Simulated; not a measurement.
# Anchor groups on (GeH2)5 between Au (111), adatom

How much does the anchor group change the conductance?

Set-up. Plane waves with PAW datasets, PBE, no spin-orbit coupling. The bridge and the tips are relaxed, the rest of the electrodes held; T(E) comes from matching to semi-infinite leads, and G is the program's own average at 300 K. Faces are 3×3 cells of 47 to 74 metal atoms in all. The error column is the largest term of the program's estimate.

The runs side by side:

```tsv
ends	G (G₀)	error term of G (%)
isocyanide ends	2.9e-4	71
nitrile ends	0.0017	98
methyl sulfide ends	0.0091	41
amine ends	0.011	61
bound directly to the metal	0.26	75
```

**Reading.** The conductance runs from 2.9e-4 G₀ (isocyanide ends) to 0.26 G₀ (bound directly to the metal), 2.9 decades.

**Limits.** One built geometry a row, whose anchor torsions and contact lengths can move G severalfold; rows with an error term over 50 % are rough, and junctions over 400 %, saturated chains with a gauche kink, phenylene ethynylenes twisted by over 30°, acetylide ends, chain electrodes and runs without the program's own G are left out. Semilocal functionals put frontier levels too near the Fermi level, so values are too high as a rule, most of all where a resonance reaches the Fermi level. No row is spin-polarised. Runs on some systems are kept out of this data set and are not in the table, so it may lack members of the series.

Measured cost of this study's runs, whether or not they are used above (SCF, transmission and DOS, PBE, k-mesh 4×4×1, cutoff 420 eV), all on 1 × NVIDIA GB200 (shared by up to 2 runs) with 16 threads of Arm Neoverse V2, shared host:

| formula | atoms | wall time |
| --- | --- | --- |
| Ge5H10Au74C2N2 | 93 | 3.7 min |
| Ge5H10Au47C2N2 | 66 | 3.3 min |
| Ge5H16Au74C2S2 | 99 | 4.2 min |
| Ge5H14Au74N2 | 95 | 8.4 min |
| Ge5H10Au74 | 89 | 3.9 min |

[Logs are printed without paths, hosts, clocks, repeated set-up lines and the standing remarks that a program may print on its own settings, such as how far it seeks lower states.]
